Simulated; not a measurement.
# YI3 (model cell, started as ReO3 type): from the cell to its phonons

The cell of YI3 (model cell, started as ReO3 type) is at rest. What are its phonons? After the zone centre comes a 2×2×2 q mesh on a 6×6×6 k mesh.

Main program and level: unnamed code; DFT LDA, scalar-relativistic, plane waves, PAW; PAW set soft_1.

The structure was built from a prototype and need not be the compound's stable phase.

## (1) The starting structure

It takes space group Pm-3m (No. 221, cubic). The conventional cell has a = 5.878 Å, b = 5.878 Å, c = 5.878 Å, α = 90.00°, β = 90.00°, γ = 90.00°. Y has 6 I at 2.94 Å nearest. I has 2 Y at 2.94 Å nearest. Farther neighbours and most contacts between anions are not listed.

## (2) Linear response at the zone centre

The cell comes from relaxations at this level that are not shown. The zone centre comes first: it holds the modes that light can see, as far as symmetry allows. The response to a homogeneous field gives the Born charges and the dielectric tensor, and its change with displacement the Raman tensors.

input.yaml

```yaml
crystal:
  lattice:
    - [5.8781450796, 0.0, 0.0]
    - [0.0, 5.8781450796, 0.0]
    - [0.0, 0.0, 5.8781450796]
  atoms:
    - { symbol: "Y", position: [0.0, 0.0, 0.0] }
    - { symbol: I, position: [0.5, 0.0, 0.0] }
    - { symbol: I, position: [0.0, 0.5, 0.0] }
    - { symbol: I, position: [0.0, 0.0, 0.5] }
kpoints:
  mp_grid: { grid: [6, 6, 6] }
hamiltonian:
  xc: lda
  pseudopotentials: { kind: paw, paw: { folder: soft_1 }, xc_functional: pbe }
scf:
  occupations: { method: fixed }
output:
  eigenvalues: true
phonons:
  method: dfpt
  dielectric: true
  rigid_motions: translations
  raman: true
```

Started as:

```console
dft run input.yaml --threads 4 --pin off --max-ram 10240MiB --backend cpu --events-out ev --progress --plain --runs-dir out
```

Numbers of over 12 decimals in the logs are rounded to 6 here.

The log of the run:

```text
Engine: dft, aarch64-unknown-linux-gnu
Pseudopotentials: kind: paw
Pseudopotential: Y, paw, valence charge 11, recommended cutoff 420 eV (normal), soft_1/Y.paw
Pseudopotential: I, paw, valence charge 17, recommended cutoff 420 eV (normal), soft_1/I.paw
Functional definition: SPW92
  exchange = slater_x
  correlation = pw_c
Crystal: 4 atoms, lattice volume = 203.105 Å³
Basis set: ecut = 420 eV, 3911 PW (Γ), exchange–correlation on 80×80×80 points (8 copies of the dense FFT grid, shifted against one another)
Bands: 38, of which v1, the nominal top of the filled ones, is band 31 counted from 1 (30 counted from 0)
Symmetry: 48 space group operations
k-points: 80 of 216 (irreducible under 2 space group operations, time reversal used)
Non-local potential: Y, projectors of the file, l = 0: 3, l = 1: 2, l = 2: 2, l = 3: 1
Non-local potential: I, projectors of the file, l = 0: 2, l = 1: 2, l = 2: 2, l = 3: 1
PAW form: soft (Blöchl's): semilocal exchange-correlation on the pseudo side does not see the compensation charge
PAW frozen core: Y, regenerated for the run's functional, and the local potential with it (the file was generated under x = pbe(κ = 0.804, μ = 0.219515), c = pbe(β = 0.066725))
PAW frozen core: I, regenerated for the run's functional, and the local potential with it (the file was generated under x = pbe(κ = 0.804, μ = 0.219515), c = pbe(β = 0.066725))
PAW one-centre angular grid: Y, 590 points (default); XC on 64 Gauss nodes
PAW one-centre angular grid: I, 590 points (default); XC on 64 Gauss nodes
Initial density: superposition of atomic densities (chi_scale 0.1, normalization cell, long waves kept (reshape's long-wave potential 0.01 eV rms))
Initial wavefunctions: pseudopotential atomic-orbital guess
Functional: x = slater, c = lda
SCF iter   1: F=—  HF=-25820.071730 eV  |F-HF|=—  |Δ(HF+E_count)|=         —  Δρ=3.54e-2  dr2=8.22e0  ethr=3.10e-3  ⟨swp⟩=5.0  Hψ=10260  notcnv=0  defer=309
preconditioner: auto → Resta (q_TF=auto, 2.239 Å⁻¹)  ε∞=3.9  [insulator: Δε(μ)=0.041 eV  Ē_g=7.457 eV  n_scr=32 (ndim 8)  ℏωp=12.8 eV  f_vac=0.265  ε∞_Penn≈3.9]
SCF iter   2: F=—  HF=-25818.295195 eV  |F-HF|=—  |Δ(HF+E_count)|=    1.78e0  Δρ=6.85e-3  dr2=1.42e-1  ethr=3.10e-3  ⟨swp⟩=3.9  Hψ=5848  notcnv=0  defer=312
SCF iter   3: F=—  HF=-25818.301587 eV  |F-HF|=—  |Δ(HF+E_count)|=   6.39e-3  Δρ=3.93e-3  dr2=5.08e-2  ethr=2.28e-4  ⟨swp⟩=2.5  Hψ=4052  notcnv=0  defer=393
SCF iter   4: F=—  HF=-25818.299428 eV  |F-HF|=—  |Δ(HF+E_count)|=   2.16e-3  Δρ=6.43e-4  dr2=2.37e-3  ethr=8.20e-5  ⟨swp⟩=2.2  Hψ=4334  notcnv=0  defer=388
SCF iter   5: F=—  HF=-25818.299545 eV  |F-HF|=—  |Δ(HF+E_count)|=   1.16e-4  Δρ=2.73e-4  dr2=5.64e-4  ethr=3.83e-6  ⟨swp⟩=2.1  Hψ=4057  notcnv=0  defer=388
SCF iter   6: F=—  HF=-25818.299978 eV  |F-HF|=—  |Δ(HF+E_count)|=   4.33e-4  Δρ=8.52e-5  dr2=5.79e-5  ethr=9.10e-7  ⟨swp⟩=2.0  Hψ=3322  notcnv=0  defer=387
SCF iter   7: F=—  HF=-25818.300081 eV  |F-HF|=—  |Δ(HF+E_count)|=   1.04e-4  Δρ=2.67e-5  dr2=3.61e-6  ethr=9.34e-8  ⟨swp⟩=2.0  Hψ=3518  notcnv=0  defer=386
SCF iter   8: F=—  HF=-25818.300100 eV  |F-HF|=—  |Δ(HF+E_count)|=   1.89e-5  Δρ=5.85e-6  dr2=1.81e-7  ethr=5.82e-9  ⟨swp⟩=2.1  Hψ=3697  notcnv=0  defer=386
SCF iter   9: F=—  HF=-25818.300101 eV  |F-HF|=—  |Δ(HF+E_count)|=   8.21e-7  Δρ=1.69e-6  dr2=1.51e-8  ethr=2.92e-10  ⟨swp⟩=2.1  Hψ=3544  notcnv=0  defer=386
SCF iter  10: F=—  HF=-25818.300101 eV  |F-HF|=—  |Δ(HF+E_count)|=   5.22e-8  Δρ=2.61e-7  dr2=1.82e-10  ethr=2.43e-11  ⟨swp⟩=2.1  Hψ=3986  notcnv=0  defer=386
SCF iter  11: F=-25818.300101 eV  HF=-25818.300101 eV  |F-HF|=1.46e-11  |Δ(HF+E_count)|=  2.62e-10  Δρ=6.05e-8  dr2=1.29e-11  ethr=1.00e-12  ⟨swp⟩=17.8  Hψ=20146  notcnv=0
SCF 1 converged in 11 iterations: F = -25818.300101 eV  dr2 = 1.29e-11
  greatest PAW one-centre occupation: 0.999 electrons in one spin orbital (limit 2), on the I atom at site 2 (counted from 0), in its partial waves of l = 2
DFPT response loops at Γ: preconditioner auto → none (the input reference at scf.mixing.eps_inf says where Resta's filter doesn't serve); β = 0.50; Broyden in place of MSR1
── the response to a field inside a basis, on 8×8×8 k-points: an SCF that follows is theirs, and a resumed run solves both again ──
Bands: 32, of which v1, the nominal top of the filled ones, is band 31 counted from 1 (30 counted from 0)
k-points: 20 of 512
Initial density: handed on by an earlier stage of this run
Initial wavefunctions: pseudopotential atomic-orbital guess (no wavefunctions were taken with the density)
Eigensolver: Dense (20 Hₖ)
SCF iter   1: F=—  HF=-25818.245916 eV  |F-HF|=—  |Δ(HF+E_count)|=         —  Δρ=9.84e-5  dr2=5.91e-6  ethr=1.00e-1
preconditioner: auto → Resta (q_TF=auto, 2.239 Å⁻¹)  ε∞=4.4  [insulator: Δε(μ)=2.058 eV  Ē_g=6.922 eV  n_scr=32 (ndim 8)  ℏωp=12.8 eV  f_vac=0.281  ε∞_Penn≈4.4]
SCF iter   2: F=—  HF=-25818.245915 eV  |F-HF|=—  |Δ(HF+E_count)|=   2.77e-7  Δρ=5.25e-5  dr2=2.39e-6  ethr=9.54e-9
SCF iter   3: F=—  HF=-25818.245916 eV  |F-HF|=—  |Δ(HF+E_count)|=   5.42e-7  Δρ=7.85e-6  dr2=1.31e-7  ethr=3.86e-9
SCF iter   4: F=—  HF=-25818.245916 eV  |F-HF|=—  |Δ(HF+E_count)|=   1.08e-8  Δρ=2.10e-6  dr2=1.80e-8  ethr=2.11e-10
SCF iter   5: F=—  HF=-25818.245916 eV  |F-HF|=—  |Δ(HF+E_count)|=   8.59e-9  Δρ=4.34e-7  dr2=1.44e-9  ethr=2.91e-11
SCF iter   6: F=—  HF=-25818.245916 eV  |F-HF|=—  |Δ(HF+E_count)|=   1.91e-9  Δρ=1.65e-7  dr2=2.47e-10  ethr=2.33e-12
SCF iter   7: F=-25818.245916 eV  HF=-25818.245916 eV  |F-HF|=6.18e-11  |Δ(HF+E_count)|=  6.62e-10  Δρ=4.95e-8  dr2=1.28e-11  ethr=1.00e-12
SCF 1 converged in 7 iterations: F = -25818.245916 eV  dr2 = 1.28e-11
DFPT response loops at Γ: mixed as the last ones told, above
DFPT response loops at Γ: mixed as the last ones told, above
SCF converged after 11 iterations
Free energy (F): -25818.300101 eV
Harris-Foulkes:  -25818.300101 eV  (|F-HF|=1.46e-11)
Internal energy: -25818.300101 eV  (E = F + TS)
E sigma→0 (E₀):  -25818.300101 eV
Fermi energy:    2.634206 eV
--- Per-component energies (eV) ---
  E_band       = -1468.724250
  E_kinetic    = 796.742856
  E_local      = -9145.841047  (includes V_loc(G=0)·N_el)
  E_nonlocal   = 397.683603
  E_hartree    = 4032.323675
  E_xc         = -499.091226
  E_vxc        = -538.465623  (∫ρ·V_xc dr)
  E_paw        = -16600.188969  (= ΣΔE_a)
  E_vpaw       = -1043.483974  (= ΣTr[D̂ρ^β])
  E_aug_tail   = -0.007406  (compensation charges beyond the density's cutoff)
  E_ewald      = -4802.594744
  E_core_change = 2.673157  (= ΣΔE_core)
  E_smearing   = -0.000000  (= −TS)
  E_closure    = 0.000000  (closes the sum)
  Σ components = -25818.300101   (vs F -25818.300101, Δ=0.00e0)
--- Band table (eV; the first three rows and the last of 80) ---
  k-point 0: bands = [... 27 lower, 1.8269, 2.1021, 2.1021, 2.1021, 4.5603, 4.5603, 4.5603, 5.9685, ... 3 higher]
  k-point 1: bands = [... 27 lower, 1.7334, 1.7868, 2.0341, 2.0341, 4.5677, 4.9165, 4.9165, 5.9696, ... 3 higher]
  k-point 2: bands = [... 27 lower, 1.3219, 1.7098, 2.0060, 2.0060, 4.5828, 5.6161, 5.6161, 5.9716, ... 3 higher]
  k-point 79: bands = [... 27 lower, 0.1636, 2.6342, 2.6342, 2.6342, 6.5699, 6.5699, 6.5699, 7.6485, ... 3 higher]
--- Phonons (Γ-DFPT): 3 representative perturbations + reference, on 80 of 216 k-points (Σ response iterations 9) ---
  k mesh reduced under 2 symmetry operations, with k and −k counted as one. Each operation leaves every solved perturbation unchanged. A smaller set is not considered because the run solves the response to a homogeneous field
  ASR residual: 7.526e-5 → 0.000e0 eV/Å²; symmetrization residual: 3.812e-5 eV/Å²
  ASR residual per site (eV/Å²): 7.53e-5 4.99e-5 4.99e-5 4.99e-5
  Γ frequencies (cm⁻¹): 0.00 0.00 0.00 25.45 25.45 25.45 38.40 38.40 38.40 153.89 153.89 153.89
  ε∞ (high-frequency dielectric tensor):
        4.411738     0.000000     0.000000
        0.000000     4.411738     0.000000
        0.000000     0.000000     4.411738
  ε⁰ (static dielectric tensor: ions relaxed, cell fixed):
       14.994766    -0.000000     0.000000
       -0.000000    14.994766     0.000000
        0.000000     0.000000    14.994766
  ε⁰ − ε∞ (ionic part):
       10.583029    -0.000000     0.000000
       -0.000000    10.583029     0.000000
        0.000000     0.000000    10.583029
  softest optical mode at Γ: 25.45 cm⁻¹; the repairs (sum rule, projections) moved no ω² at Γ by more than (1.28 cm⁻¹)²
  Born effective charges Z* (e; rows j = field, columns β = displacement):
    site 0:
         4.93822    0.00000   -0.00000
        -0.00000    4.93822   -0.00000
         0.00000    0.00000    4.93822
    site 1:
        -3.96627   -0.00000    0.00000
         0.00000   -0.48598    0.00000
         0.00000   -0.00000   -0.48598
    site 2:
        -0.48598   -0.00000   -0.00000
         0.00000   -3.96627   -0.00000
         0.00000    0.00000   -0.48598
    site 3:
        -0.48598    0.00000   -0.00000
        -0.00000   -0.48598   -0.00000
         0.00000   -0.00000   -3.96627
  Z* charge neutrality: 3.124e-4 e pre-enforcement
  solved inside a basis spanned on kpoints, on 8×8×8 k-points: ε∞ is read to err by 1.4e-2, Z* by 1.8e-2 e (field_mesh: kpoints solves on kpoints); Z* is corrected for what the basis lacks
  Raman tensors (in the event stream and the table raman_tensors.tsv): an entry may err by 2.1e-2 Å², one of the second-order susceptibility by 2.9e-18 pm/V (basis, points and sum rule); their sum over the sites missed zero by 5.219e-20 Å² ahead of its enforcement
  optical modes at Γ without the LO–TO term, one row a degenerate level:
      ω (cm⁻¹)  modes    IR ((D/Å)²/amu)  static Raman (Å⁴/amu)  depolarisation
         25.45      3             0.0000                 0.0000               —
         38.40      3             2.9069                 0.0000               —
        153.89      3            24.9147                 0.0000               —
  optical modes at Γ + LO–TO along q̂ = [1.0000, 0.0000, 0.0000]:
      ω (cm⁻¹)  modes    IR ((D/Å)²/amu)  static Raman (Å⁴/amu)  depolarisation
         25.45      3             0.0000                 0.0000               —
         38.40      2             1.9380                 0.0000               —
         51.61      1             0.2505                 0.0000               —
        153.89      2            16.6098                 0.0000               —
        211.11      1             9.0234                 0.0000               —
  optical modes at Γ + LO–TO along q̂ = [0.0000, 1.0000, 0.0000]:
      ω (cm⁻¹)  modes    IR ((D/Å)²/amu)  static Raman (Å⁴/amu)  depolarisation
         25.45      3             0.0000                 0.0000               —
         38.40      2             1.9380                 0.0000               —
         51.61      1             0.2505                 0.0000               —
        153.89      2            16.6098                 0.0000               —
        211.11      1             9.0234                 0.0000               —
  optical modes at Γ + LO–TO along q̂ = [0.0000, 0.0000, 1.0000]:
      ω (cm⁻¹)  modes    IR ((D/Å)²/amu)  static Raman (Å⁴/amu)  depolarisation
         25.45      3             0.0000                 0.0000               —
         38.40      2             1.9380                 0.0000               —
         51.61      1             0.2505                 0.0000               —
        153.89      2            16.6098                 0.0000               —
        211.11      1             9.0234                 0.0000               —
```

It took 4.5 min on 4 threads of Arm Neoverse V2, shared host; peak memory 2.4 GiB; 18 min of CPU time.

In the SCF lines HF is the Harris–Foulkes energy and dr2 the Hartree energy of the density residual, in eV; the loop may stop once dr2 is under the threshold and the program's other checks hold. Hψ counts applications of the Hamiltonian.

This step gave:

```
gap on the k-mesh                                       : 1.926 eV
volume per atom                                         : 50.78 Å³
sum-rule residual before enforcement                    : 7.53e-5 eV/Å²
miss of the charge sum rule                             : 3.12e-4 e
estimated error of the dielectric tensor                : 0.01420
estimated error of the Born charges                     : 0.01785 e
point group                                             : m-3m
highest optical mode at the zone centre (no LO-TO term) : 153.9 cm⁻¹
lowest optical zone-centre mode                         : 25.45 cm⁻¹
mean high-frequency dielectric constant                 : 4.412
largest Born charge (third of the trace)                : 4.938 e
mean static dielectric constant                         : 14.99
top of the zone-centre spectrum with the field          : 211.1 cm⁻¹
```

Without the LO-TO term. Patterns of degenerate modes are one choice out of their space. The modes at Γ (shares of kinetic energy by element, %):

```
mode  frequency (cm⁻¹)  symmetry  Y %  I %
   1               0.0  acoustic   19   81
   2               0.0  acoustic   19   81
   3               0.0  acoustic   19   81
   4              25.4       T2u    0  100
   5              25.4       T2u    0  100
   6              25.4       T2u    0  100
   7              38.4       T1u   37   63
   8              38.4       T1u   37   63
   9              38.4       T1u   37   63
  10             153.9       T1u   44   56
  11             153.9       T1u   44   56
  12             153.9       T1u   44   56
```

Displacements in mode 4 (25.4 cm⁻¹), the largest set to 1:
```
Y1   0.00  0.00  0.00
I2   0.00  1.00 -0.06
I3  -0.05  0.00  0.06
I4   0.05 -1.00  0.00
```

Displacements in mode 11 (153.9 cm⁻¹), the largest set to 1:
```
Y1   0.00  0.25 -1.00
I2   0.00  0.03 -0.11
I3   0.00 -0.24 -0.11
I4   0.00  0.03  0.92
```

Optical modes at the zone centre, without and with the macroscopic field of the longitudinal modes; each column is sorted by frequency, so a row need not hold one and the same mode. Modes with and without the field, by row:

```
rank among optical modes  no field (cm⁻¹)  q along (1, 0, 0) (cm⁻¹)
                       1             25.4                      25.4
                       2             25.4                      25.4
                       3             25.4                      25.4
                       4             38.4                      38.4
                       5             38.4                      38.4
                       6             38.4                      51.6
                       7            153.9                     153.9
                       8            153.9                     153.9
                       9            153.9                     211.1
```

Born charge (rows field, columns displacement) (e), principal values of the symmetric part by kind of site:

```
atom  atoms with these values    low  middle   high   mean
  Y1                        1   4.94    4.94   4.94   4.94
  I2                        3  -3.97   -0.49  -0.49  -1.65
```

In full for Y1:

```
4.94 0.00 0.00
0.00 4.94 0.00
0.00 0.00 4.94
```

High-frequency dielectric tensor:

```
4.41 0.00 0.00
0.00 4.41 0.00
0.00 0.00 4.41
```

Static dielectric tensor (ions relaxed, fixed cell):

```
14.99  0.00  0.00
 0.00 14.99  0.00
 0.00  0.00 14.99
```

Transverse modes. Lines of the infrared spectrum (strongest = 100):

```
position (cm⁻¹)  label  relative intensity
             26    T2u                 0.0
             38    T1u                  12
            154    T1u                 100
```

Before it was imposed, the acoustic sum rule was missed by 7.5e-5 eV/Å² and the charge sum rule by 3.1e-4 e. Small misses are needed for a sound result but don't prove that mesh and cutoff are converged. The lowest optical mode is real, 25.4 cm⁻¹.

(Part 1 of 2 ends here.)

[Logs are printed without paths, hosts, clocks, repeated set-up lines and the standing remarks that a program may print on its own settings, such as how far it seeks lower states.]

[Hosts, paths, dates, database ids (printed as entryN), source tags and the programs' standing remarks are cut or masked in the printed files.]
